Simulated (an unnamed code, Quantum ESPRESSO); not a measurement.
## GaAs (rock salt): bulk modulus from a few volumes

How stiff is rock salt GaAs under hydrostatic load? Each row scales the relaxed cell evenly and relaxes the atoms. The symmetry of the cell is held, so distortions that would lower it, which this phase may prefer, aren't tested. The phase is followed to these pressures whether or not it stays the stable one.

Calculated with the unnamed code, r2SCAN, PAW files of the set soft_1, cutoff 600 eV, Fermi–Dirac smearing 0.05 eV, k-mesh 14×14×14, no spin polarisation, no spin-orbit coupling.

Reference cell, relaxed at zero pressure with r2SCAN (Fm-3m): a = 3.7672 Å, b = 3.7672 Å, c = 3.7672 Å, α = 60.00°, β = 60.00°, γ = 60.00°.

```
atom       x       y       z
  As  0.5000  0.5000  0.5000
  Ga  0.0000  0.0000  0.0000
```

| V (Å³/atom) | V/V0 | P (GPa) | E − E0 (meV/atom) |
| --- | --- | --- | --- |
| 17.7676 | 0.9400 | 5.877 | 19.6 |
| 18.1457 | 0.9600 | 3.688 | 8.4 |
| 19.2798 | 1.0200 | −1.558 | 1.9 |
| 19.6578 | 1.0400 | −2.941 | 7.2 |
| 20.0358 | 1.0600 | −4.169 | 15.6 |

V0 = 18.9017 Å³ an atom, where the residual pressure P0 is −0.006 GPa. **Question.** Fit the Birch–Murnaghan law and give the pressure and the energy at V = 18.5237 Å³ an atom, a row left out above.

With the Eulerian strain f = ½[(V0/V)^(2/3) − 1] and F = (P − P0)/[3f(1 + 2f)^(5/2)], the third-order law is the line F = B0 + (3/2) B0 (B′ − 4) f.

```
       f  F (GPa)
 0.02106    84.01
 0.01379    83.40
−0.00656    81.53
−0.01290    80.93
−0.01905    80.27
```

A straight line through the 5 rows: the means are −0.000732 for f and 82.028 for F, Σ(Δx)² = 0.001203 and ΣΔxΔy = 0.1116, so the slope is 0.1116/0.001203 = 92.726 and the intercept 82.028 − (92.726)(−0.000732) = 82.096.

Hence B0 = 82.1 GPa and B′ = 4 + (92.7)/(1.5 × 82.1) = 4.75. For the withheld volume f = 0.00678, F = 82.72 GPa and P = 1.73 GPa. The run itself gives 1.74 GPa, so the estimate misses by 0.01 GPa, a rounding's worth.

Integrating the same law gives E − E0 = (9/2) B0 V0 f²[1 + (B′ − 4) f] + P0(V0 − V), with 1 GPa Å³ = 6.2415 meV: 2.0 meV an atom. The run itself gives 2.0 meV, so the estimate misses by 0.0 meV, a rounding's worth.

The same fit over all rows at other levels or in other programs gives B0 = 82 GPa with PBEsol (unnamed code) and 82 GPa with PBEsol (Quantum ESPRESSO, PseudoDojo).

Wall times in the study that this comes from, which may hold more runs than are used here (GaAs, 2 atoms, k-mesh 14×14×14), on shared hosts:

| program | run | level | cutoff | hardware | runs | wall time |
| --- | --- | --- | --- | --- | --- | --- |
| unnamed code | cell relaxation | r2SCAN | 600 eV | 4 threads of Arm Neoverse V1 | 1 | 12 s |
| unnamed code | relaxation of atoms | r2SCAN | 600 eV | 4 threads of Arm Neoverse V1 | 7 | 5.6 to 8.2 s each |
| unnamed code | cell relaxation | PBEsol | 600 eV | 4 threads of Arm Neoverse V1 | 1 | 5.4 s |
| unnamed code | relaxation of atoms | PBEsol | 600 eV | 4 threads of Arm Neoverse V1 | 7 | 2.1 to 2.9 s each |

[Logs are printed without paths, hosts, clocks, repeated set-up lines and the standing remarks that a program may print on its own settings, such as how far it seeks lower states.]

[This study's Quantum ESPRESSO runs used version 7.5.]
